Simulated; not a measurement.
# Liquid Be14.0F57.4La0.4Li28.1 (235 atoms) by DFT dynamics

What local order and mobility does Be14.0F57.4La0.4Li28.1 (235 atoms) show in DFT dynamics?

Program: an electronic-structure code. Level of theory: Kohn-Sham DFT, PBE, PAW (set soft_2), plane waves. Results are calculated unless marked as measured.

## (1) The structure

The cell holds 235 atoms: 33 Be, 135 F, 1 La and 66 Li. Its edges and angles: a = 14.238 Å, b = 14.238 Å, c = 14.238 Å, α = 90.0°, β = 90.0°, γ = 90.0°. 235 atoms (33 Be, 135 F, 1 La, 66 Li) packed at random in a cube at 1.99 g/cm³ and pushed apart as soft spheres, cations and anions kept from their own kind; a start for melting by ab initio MD, not an equilibrated structure. The starting density is a measured one.

Before any run, some limits are plain. Only the Γ point is sampled, in a cell whose shortest periodic width is 14 Å. No spin–orbit coupling is included, so levels derived from the heavy atoms are approximate.

## (2) Single point at the start

The forces at the start show how far the geometry lies from a minimum of this functional.

Input file input.yaml:

```yaml
crystal:
  lattice:
    - [14.2382, 0.0, 0.0]
    - [0.0, 14.2382, 0.0]
    - [0.0, 0.0, 14.2382]
  atoms:
    - { symbol: Be, position: [0.77417, 0.58476, 0.6353] }
    - { symbol: Be, position: [0.85206, 0.08578, 0.84582] }
    - { symbol: Be, position: [0.51798, 0.20496, 0.3757] }
    - { symbol: Be, position: [0.69718, 0.99504, 0.21514] }
    - { symbol: Be, position: [0.52986, 0.95309, 0.67275] }
    - { symbol: Be, position: [0.57747, 0.42281, 0.95849] }
    - { symbol: Be, position: [0.31075, 0.45555, 0.01331] }
    - { symbol: Be, position: [0.5704, 0.97689, 0.99465] }
    - { symbol: Be, position: [0.017, 0.58756, 0.67949] }
    - { symbol: Be, position: [0.63622, 0.74549, 0.01585] }
    - { symbol: Be, position: [0.38645, 0.80277, 0.74456] }
    - { symbol: Be, position: [0.90479, 0.03475, 0.0461] }
    - { symbol: Be, position: [0.05219, 0.89079, 0.63389] }
    - { symbol: Be, position: [0.92588, 0.64386, 0.2558] }
    - { symbol: Be, position: [0.67141, 0.61404, 0.50819] }
    - { symbol: Be, position: [0.60114, 0.09604, 0.48502] }
    - { symbol: Be, position: [0.86948, 0.23463, 0.39286] }
    - { symbol: Be, position: [0.48311, 0.66048, 0.53192] }
    - { symbol: Be, position: [0.71876, 0.95522, 0.59677] }
    - { symbol: Be, position: [0.95239, 0.34707, 0.28006] }
    - { symbol: Be, position: [0.57817, 0.46236, 0.73711] }
    - { symbol: Be, position: [0.16885, 0.45848, 0.28937] }
    - { symbol: Be, position: [0.90435, 0.71914, 0.63035] }
    - { symbol: Be, position: [0.86199, 0.2596, 0.74366] }
    - { symbol: Be, position: [0.31328, 0.18884, 0.19507] }
    - { symbol: Be, position: [0.83315, 0.4087, 0.69284] }
    - { symbol: Be, position: [0.08929, 0.08339, 0.46936] }
    - { symbol: Be, position: [0.57092, 0.52048, 0.08566] }
    - { symbol: Be, position: [0.856, 0.42873, 0.18165] }
    - { symbol: Be, position: [0.73583, 0.32858, 0.27145] }
    - { symbol: Be, position: [0.50234, 0.13623, 0.06852] }
    - { symbol: Be, position: [0.26575, 0.73742, 0.29713] }
    [... 197 atom lines left out ...]
    - { symbol: Li, position: [0.37287, 0.04402, 0.8823] }
    - { symbol: Li, position: [0.43364, 0.48479, 0.53975] }
    - { symbol: Li, position: [0.78185, 0.73458, 0.12361] }
    - { symbol: Li, position: [0.73261, 0.44627, 0.04972] }
    - { symbol: Li, position: [0.56899, 0.481, 0.26525] }
    - { symbol: Li, position: [0.09834, 0.74422, 0.50604] }
kpoints:
  mp_grid: { grid: [1, 1, 1] }
hamiltonian:
  xc: pbe
scf:
  occupations: { method: fermi_dirac, width: 0.1 }
output:
  forces: true
```

Launch:

```
> dft run input.yaml --threads 32 --pin off --max-ram 143360MiB --backend cuda --events-out ev --progress --plain --runs-dir out
```

Numbers of over 12 decimals in the logs are rounded to 6 here.

What it wrote:

```text
Engine: dft, aarch64-unknown-linux-gnu
Pseudopotentials: kind: paw
Pseudopotential: Be, paw, valence charge 2, recommended cutoff 420 eV (normal), Be.paw
Pseudopotential: F, paw, valence charge 7, recommended cutoff 420 eV (normal), F.paw
Pseudopotential: La, paw, valence charge 11, recommended cutoff 420 eV (normal), La.paw
Pseudopotential: Li, paw, valence charge 3, recommended cutoff 420 eV (normal), Li.paw
[... 5 lines on functional and potentials left out ...]
device memory: the entry about to start is reckoned to put 7.8 GiB on a device that reports 182.5 GiB free
GPU FFT provider: cuFFT
GPU libraries: cuBLAS 13.8.1, cuFFT 12.4.0, cuSOLVER 12.3.2
GPU matrix products: emulated (plane waves: as basis.precision tells), large ones in fixed point in workspaces of 1.00 GiB
Crystal: 235 atoms, lattice volume = 2886.458 Å³
Basis set: ecut = 420 eV, 56619 PW (Γ), exchange–correlation on 192×192×192 points (8 copies of the dense FFT grid, shifted against one another)
Bands: 845, of which v1, the nominal top of the filled ones, is band 610 counted from 1 (609 counted from 0)
Symmetry: 1 space group operations
Space group: P1 (ITA 1), of the structure as read, at distance tolerance 1.4e-4 Å
k-points: 1
[... 9 lines on functional and potentials left out ...]
Initial density: superposition of atomic densities (neutral atoms: chi_scale 0, normalization atom), corrected by the library's trained network
Initial wavefunctions: pseudopotential atomic-orbital guess
GPU buffer pool allocated for 884736 grid points (all kernels)
GPU transforms: local potential and band sums: pruned to the plane-wave sphere, on 96×96×96
Functional: x = pbe(κ = 0.804, μ = 0.219515), c = pbe(β = 0.066725)
SCF iter   1: F=—  HF=-131995.082152 eV  |F-HF|=—  |Δ(HF+E_count)|=         —  Δρ=2.25e-2  dr2=3.33e1  ethr=1.77e-3  ⟨swp⟩=5.0  Hψ=3399  notcnv=0  defer=182
preconditioner: auto → LDOS  [metal: Δε(μ)=0.015 eV  Ē_g=13.383 eV  σ=0.100 eV  W_gap=0.04  n_scr=618 (ndim 8)  ℏωp=22.2 eV  f_vac=0.108  D(μ)=84.31/eV (n_scr^D=618)  β→1.0]
SCF iter   2: F=—  HF=-131995.267332 eV  |F-HF|=—  |Δ(HF+E_count)|=   1.85e-1  Δρ=4.56e-2  dr2=1.18e2  ethr=1.77e-3  ⟨swp⟩=2.0  Hψ=1004  notcnv=0  defer=187  recentre
SCF iter   3: F=—  HF=-131994.285556 eV  |F-HF|=—  |Δ(HF+E_count)|=   9.82e-1  Δρ=1.36e-2  dr2=1.19e1  ethr=1.77e-3  ⟨swp⟩=2.0  Hψ=769  notcnv=0  defer=187
SCF iter   4: F=—  HF=-131993.996534 eV  |F-HF|=—  |Δ(HF+E_count)|=   2.89e-1  Δρ=5.45e-3  dr2=1.10e0  ethr=9.79e-4  ⟨swp⟩=1.0  Hψ=972  notcnv=0  defer=187
SCF iter   5: F=—  HF=-131993.981690 eV  |F-HF|=—  |Δ(HF+E_count)|=   1.48e-2  Δρ=3.49e-3  dr2=4.85e-1  ethr=9.04e-5  ⟨swp⟩=2.0  Hψ=1136  notcnv=0  defer=187
SCF iter   6: F=—  HF=-131993.969341 eV  |F-HF|=—  |Δ(HF+E_count)|=   1.23e-2  Δρ=1.91e-3  dr2=1.17e-1  ethr=3.97e-5  ⟨swp⟩=2.0  Hψ=777  notcnv=0  defer=187
SCF iter   7: F=—  HF=-131993.973026 eV  |F-HF|=—  |Δ(HF+E_count)|=   3.69e-3  Δρ=1.48e-3  dr2=9.14e-2  ethr=9.60e-6  ⟨swp⟩=2.0  Hψ=880  notcnv=0  defer=187
SCF iter   8: F=—  HF=-131993.979828 eV  |F-HF|=—  |Δ(HF+E_count)|=   6.80e-3  Δρ=8.49e-4  dr2=2.43e-2  ethr=7.49e-6  ⟨swp⟩=2.0  Hψ=852  notcnv=0  defer=187
SCF iter   9: F=—  HF=-131993.960863 eV  |F-HF|=—  |Δ(HF+E_count)|=   1.90e-2  Δρ=5.29e-4  dr2=1.02e-2  ethr=1.99e-6  ⟨swp⟩=2.0  Hψ=1004  notcnv=0  defer=187
SCF iter  10: F=—  HF=-131993.966748 eV  |F-HF|=—  |Δ(HF+E_count)|=   5.88e-3  Δρ=2.61e-4  dr2=1.86e-3  ethr=8.40e-7  ⟨swp⟩=2.0  Hψ=999  notcnv=0  defer=187
SCF iter  11: F=—  HF=-131993.961799 eV  |F-HF|=—  |Δ(HF+E_count)|=   4.95e-3  Δρ=1.76e-4  dr2=9.39e-4  ethr=1.52e-7  ⟨swp⟩=2.0  Hψ=1007  notcnv=0  defer=187
SCF iter  12: F=—  HF=-131993.974509 eV  |F-HF|=—  |Δ(HF+E_count)|=   1.27e-2  Δρ=1.21e-4  dr2=4.34e-4  ethr=7.70e-8  ⟨swp⟩=2.0  Hψ=1152  notcnv=0  defer=187
SCF iter  13: F=—  HF=-131993.974525 eV  |F-HF|=—  |Δ(HF+E_count)|=   1.66e-5  Δρ=7.34e-5  dr2=1.66e-4  ethr=3.56e-8  ⟨swp⟩=2.0  Hψ=1172  notcnv=0  defer=187
SCF iter  14: F=—  HF=-131993.974533 eV  |F-HF|=—  |Δ(HF+E_count)|=   7.29e-6  Δρ=3.94e-5  dr2=4.28e-5  ethr=1.36e-8  ⟨swp⟩=2.0  Hψ=1009  notcnv=0  defer=187
SCF iter  15: F=—  HF=-131993.974535 eV  |F-HF|=—  |Δ(HF+E_count)|=   2.88e-6  Δρ=2.44e-5  dr2=1.66e-5  ethr=3.51e-9  ⟨swp⟩=2.0  Hψ=1021  notcnv=0  defer=187
SCF iter  16: F=—  HF=-131993.974536 eV  |F-HF|=—  |Δ(HF+E_count)|=   9.72e-7  Δρ=1.44e-5  dr2=6.00e-6  ethr=1.36e-9  ⟨swp⟩=2.0  Hψ=1001  notcnv=0  defer=187
SCF iter  17: F=—  HF=-131993.974537 eV  |F-HF|=—  |Δ(HF+E_count)|=   2.97e-7  Δρ=9.21e-6  dr2=2.44e-6  ethr=4.92e-10  ⟨swp⟩=2.0  Hψ=874  notcnv=0  defer=187
SCF iter  18: F=—  HF=-131993.974537 eV  |F-HF|=—  |Δ(HF+E_count)|=   1.34e-7  Δρ=6.36e-6  dr2=1.19e-6  ethr=8.20e-11  ⟨swp⟩=3.0  Hψ=1818  notcnv=0
SCF iter  19: F=-131993.974537 eV  HF=-131993.974537 eV  |F-HF|=3.70e-7  |Δ(HF+E_count)|=   1.32e-7  Δρ=4.21e-6  dr2=4.98e-7  ethr=8.20e-11  ⟨swp⟩=3.0  Hψ=1806  notcnv=0
SCF 1 converged in 19 iterations: F = -131993.974537 eV  dr2 = 4.98e-7
  greatest PAW one-centre occupation: 1.000 electrons in one spin orbital (limit 2), on the Li atom at site 230 (counted from 0), in its partial waves of l = 0
SCF converged after 19 iterations
Free energy (F): -131993.974537 eV
Harris-Foulkes:  -131993.974537 eV  (|F-HF|=3.70e-7)
Internal energy: -131990.646853 eV  (E = F + TS)
E sigma→0 (E₀):  -131992.310695 eV
Entropy (-TS):   -3.327684 eV (-14.160 meV/atom)
Fermi energy:    1.358656 eV
--- Per-component energies (eV) ---
  E_band       = -12942.637748
  E_kinetic    = 29906.585044
  E_local      = -106425.461150  (includes V_loc(G=0)·N_el)
  E_nonlocal   = 7952.746946
  E_hartree    = 40423.621629
  E_xc         = -12182.291270
  E_vxc        = -15430.247964  (∫ρ·V_xc dr)
  E_paw        = -35775.937071  (= ΣΔE_a)
  E_vpaw       = -9793.788791  (= ΣTr[D̂ρ^β])
  E_aug_tail   = 0.276663  (compensation charges beyond the density's cutoff)
  E_ewald      = -55890.187643
  E_smearing   = -3.327684  (= −TS)
  E_closure    = 0.000000  (closes the sum)
  Σ components = -131993.974537   (vs F -131993.974537, Δ=0.00e0)
--- Forces (eV/Å), atoms counted from 1 ---
[... 235 lines of forces left out ...]
  max |Σ_I F_I| component: 3.22e-4 eV/Å
```

The job ended after 2.7 s (1 × NVIDIA GB200 with 32 threads of Arm Neoverse V2, shared host; peak memory 1.7 GiB; 7.6 s of CPU time).

In the SCF lines HF is the Harris–Foulkes energy and dr2 the Hartree energy of the density residual, in eV; the loop may stop once dr2 is under the threshold and the program's other checks hold. Hψ counts applications of the Hamiltonian.

That memory is the host's; the program planned up to 7.8 GiB on the GPU. Forces of this run were stored rounded, and per-atom blocks of the log weren't kept.

The run gave:

| Item | Value |
| --- | --- |
| free energy | -131993.9745 eV |
| free energy per atom | -561.6765 eV/atom |
| SCF cycles | 19 |
| r.m.s. force component | 1.409 eV/Å |
| longest force | 5.864 eV/Å |
| Fermi energy | 1.359 eV |

The r.m.s. force component of 1.4 eV/Å sets the starting point.

Length of the force by element:

| element | coordination | atoms | mean length of the force (eV/Å) | spread | least | most |
| --- | --- | --- | --- | --- | --- | --- |
| Be | all | 33 | 3.11 | 1.44 | 0.635 | 5.86 |
| F | all | 135 | 2.26 | 1.03 | 0.329 | 5.09 |
| La | all | 1 | 1.97 | 0 | 1.97 | 1.97 |
| Li | all | 66 | 1.48 | 0.650 | 0.212 | 3.18 |

## (3) Melting at 1160 K

The random start is held at a high temperature, to make it forget its packing.

input.yaml, as its differences from that of step 2:

```diff
@@ -15 +15,8 @@
   forces: true
+md:
+  timestep: 2
+  n_steps: 190
+  ensemble: nvt_langevin
+  temperature: 1160
+  initial_velocities: maxwell_boltzmann
+  seed: 6440
```

What it wrote:

```text
Warning: md: disabling space-group detection — thermal motion breaks the input geometry's symmetry, so no spatial operation reduces the k-mesh or symmetrises the density; time reversal is kept, so that k and −k are solved as one point where they differ and the mesh holds both, and exact exchange and, on two spinor components, a DFT+U term hold to it where the run has them: [...]
[...]
Crystal: 235 atoms, lattice volume = 2886.458 Å³
Basis set: ecut = 420 eV, 56619 PW (Γ), exchange–correlation on 192×192×192 points (8 copies of the dense FFT grid, shifted against one another)
Bands: 845, of which v1, the nominal top of the filled ones, is band 610 counted from 1 (609 counted from 0)
Symmetry: 1 space group operations
k-points: 1
[...]
SCF iter   1: F=—  HF=-131995.082154 eV  |F-HF|=—  |Δ(HF+E_count)|=         —  Δρ=2.25e-2  dr2=3.33e1  ethr=1.77e-3  ⟨swp⟩=5.0  Hψ=3399  notcnv=0  defer=182
[...]
SCF iter   2: F=—  HF=-131995.267340 eV  |F-HF|=—  |Δ(HF+E_count)|=   1.85e-1  Δρ=4.56e-2  dr2=1.18e2  ethr=1.77e-3  ⟨swp⟩=2.0  Hψ=1004  notcnv=0  defer=187  recentre
[...]
SCF iter  21: F=-131993.974537 eV  HF=-131993.974537 eV  |F-HF|=3.98e-8  |Δ(HF+E_count)|=   9.90e-9  Δρ=1.38e-6  dr2=5.42e-8  ethr=8.20e-12  ⟨swp⟩=3.0  Hψ=2005  notcnv=0
SCF 1 converged in 21 iterations: F = -131993.974537 eV  dr2 = 5.42e-8
[...]
md step     0: t =     0.00 fs  T =  1155.1 K  F+E_penalty+E_count = -131993.97453698 eV  E_kin = 35.086334 eV  (21 SCF iters)
[... from here on, the SCF cycles and remarks between the steps are left out ...]
md step    12: t =    24.00 fs  T =  3798.8 K  F+E_penalty+E_count = -132091.86185139 eV  E_kin = 115.393781 eV  (26 SCF iters)
md step    26: t =    52.00 fs  T =  3535.3 K  F+E_penalty+E_count = -132129.29031951 eV  E_kin = 107.387368 eV  (22 SCF iters)
md step    40: t =    80.00 fs  T =  3228.2 K  F+E_penalty+E_count = -132162.10632383 eV  E_kin = 98.060478 eV  (18 SCF iters)
md step    54: t =   108.00 fs  T =  2661.2 K  F+E_penalty+E_count = -132177.98195560 eV  E_kin = 80.837069 eV  (13 SCF iters)
md step    68: t =   136.00 fs  T =  2274.3 K  F+E_penalty+E_count = -132194.23795059 eV  E_kin = 69.083741 eV  (11 SCF iters)
md step    82: t =   164.00 fs  T =  2142.8 K  F+E_penalty+E_count = -132205.95979208 eV  E_kin = 65.088689 eV  (9 SCF iters)
md step    96: t =   192.00 fs  T =  1991.3 K  F+E_penalty+E_count = -132216.48343260 eV  E_kin = 60.489405 eV  (9 SCF iters)
md step   110: t =   220.00 fs  T =  1647.5 K  F+E_penalty+E_count = -132217.95026822 eV  E_kin = 50.045720 eV  (9 SCF iters)
md step   124: t =   248.00 fs  T =  1499.5 K  F+E_penalty+E_count = -132223.04784632 eV  E_kin = 45.550274 eV  (9 SCF iters)
md step   138: t =   276.00 fs  T =  1464.3 K  F+E_penalty+E_count = -132229.67887594 eV  E_kin = 44.480490 eV  (8 SCF iters)
md step   152: t =   304.00 fs  T =  1421.1 K  F+E_penalty+E_count = -132231.55500935 eV  E_kin = 43.166922 eV  (8 SCF iters)
md step   166: t =   332.00 fs  T =  1394.4 K  F+E_penalty+E_count = -132236.51460744 eV  E_kin = 42.355174 eV  (8 SCF iters)
md step   180: t =   360.00 fs  T =  1302.0 K  F+E_penalty+E_count = -132237.31196665 eV  E_kin = 39.550799 eV  (9 SCF iters)
md step   182: t =   364.00 fs  T =  1299.8 K  F+E_penalty+E_count = -132237.59809228 eV  E_kin = 39.482119 eV  (9 SCF iters)
md step   184: t =   368.00 fs  T =  1293.8 K  F+E_penalty+E_count = -132238.20069944 eV  E_kin = 39.299195 eV  (8 SCF iters)
md step   186: t =   372.00 fs  T =  1317.7 K  F+E_penalty+E_count = -132238.14314221 eV  E_kin = 40.026264 eV  (9 SCF iters)
md step   188: t =   376.00 fs  T =  1254.6 K  F+E_penalty+E_count = -132237.38970738 eV  E_kin = 38.111373 eV  (8 SCF iters)
md step   189: t =   378.00 fs  T =  1240.2 K  F+E_penalty+E_count = -132237.22364152 eV  E_kin = 37.673860 eV  (9 SCF iters)
md step   190: t =   380.00 fs  T =  1264.4 K  F+E_penalty+E_count = -132237.17345356 eV  E_kin = 38.408939 eV  (9 SCF iters)
SCF converged after 9 iterations
Free energy (F): -132237.173454 eV
[...]
Internal energy: -132237.173453 eV  (E = F + TS)
E sigma→0 (E₀):  -132237.173453 eV
Entropy (-TS):   -0.000001 eV (-0.000 meV/atom)
Fermi energy:    2.554801 eV
[...]
--- Forces (eV/Å), atoms counted from 1 ---
[... 235 lines of forces left out ...]
  max |Σ_I F_I| component: 1.84e-4 eV/Å
--- MD trajectory: 190 steps, t = 0.0 → 380.0 fs ---
  final state: T = 1264.4 K   F+E_penalty+E_count = -132237.17345356 eV   E_kin = 38.408939 eV
```

Wall time 2.5 min (1 × NVIDIA GB200 with 32 threads); peak memory 1.8 GiB; 9.2 min of CPU time.

That memory is the host's.

The program notes that it switched symmetry off.

The trajectory, sampled:

| time (fs) | T (K) | potential (meV/atom) |
| --- | --- | --- |
| 0.0 | 1155 | 0.0 |
| 24.0 | 3799 | -416.5 |
| 52.0 | 3535 | -575.8 |
| 76.0 | 3250 | -693.4 |
| 104.0 | 2686 | -765.5 |
| 128.0 | 2495 | -842.7 |
| 152.0 | 2180 | -880.4 |
| 180.0 | 1914 | -919.0 |
| 200.0 | 1913 | -948.8 |
| 228.0 | 1612 | -967.6 |
| 252.0 | 1474 | -976.4 |
| 276.0 | 1464 | -1003.0 |
| 304.0 | 1421 | -1011.0 |
| 328.0 | 1453 | -1035.0 |
| 356.0 | 1318 | -1033.5 |
| 380.0 | 1264 | -1034.9 |

Mean square displacement from the first frame to the last: Be 3.3 Å², F 2.7 Å², La 0.67 Å², Li 6.5 Å².

The mean square displacement by time lag:

| time lag (fs) | Be (Å²) | F (Å²) | La (Å²) | Li (Å²) |
| --- | --- | --- | --- | --- |
| 2.0 | 0.00292 | 0.00106 | 1.7e-4 | 0.00311 |
| 8.0 | 0.0427 | 0.0165 | 0.00274 | 0.0482 |
| 16.0 | 0.134 | 0.0612 | 0.0105 | 0.176 |
| 32.0 | 0.290 | 0.196 | 0.0374 | 0.536 |
| 40.0 | 0.352 | 0.271 | 0.0542 | 0.715 |
| 48.0 | 0.415 | 0.343 | 0.0717 | 0.882 |
| 56.0 | 0.476 | 0.412 | 0.0891 | 1.04 |
| 64.0 | 0.532 | 0.477 | 0.106 | 1.19 |
| 80.0 | 0.631 | 0.598 | 0.138 | 1.46 |
| 88.0 | 0.679 | 0.656 | 0.154 | 1.59 |
| 96.0 | 0.727 | 0.713 | 0.170 | 1.72 |
| 102.0 | 0.763 | 0.756 | 0.182 | 1.81 |
| 110.0 | 0.812 | 0.812 | 0.199 | 1.94 |
| 126.0 | 0.914 | 0.921 | 0.233 | 2.19 |
| 134.0 | 0.968 | 0.975 | 0.249 | 2.32 |
| 142.0 | 1.02 | 1.03 | 0.264 | 2.46 |
| 150.0 | 1.07 | 1.08 | 0.278 | 2.59 |
| 158.0 | 1.12 | 1.13 | 0.292 | 2.71 |
| 174.0 | 1.22 | 1.23 | 0.318 | 2.96 |
| 182.0 | 1.28 | 1.28 | 0.330 | 3.09 |
| 190.0 | 1.35 | 1.34 | 0.341 | 3.22 |

Over the second half of 380 fs the temperature averages 1495 K, falling from about 1781 to 1304 K (means over the first and last quarter of that half). From first frame to last Li has the largest mean square displacement, 6.5 Å² at the end; the farthest move is 4.93 Å. By the end of the lags followed (0.19 ps), the least mobile element has a mean square displacement of 0.34 Å², too little over such short lags to show that the memory of the start is lost. The mean temperature of 1495 K lies well off the 1160 K of the input, so the thermostat hasn't yet brought the run to equilibrium. The run spans 0.38 ps, too short for its means to be equilibrium values.

(Continued in part 2 of 4.)

[Logs are printed without paths, hosts, clocks, repeated set-up lines and the standing remarks that a program may print on its own settings, such as how far it seeks lower states.]

[Hosts, paths, dates, database ids (printed as entryN), source tags and the programs' standing remarks are cut or masked in the printed files.]
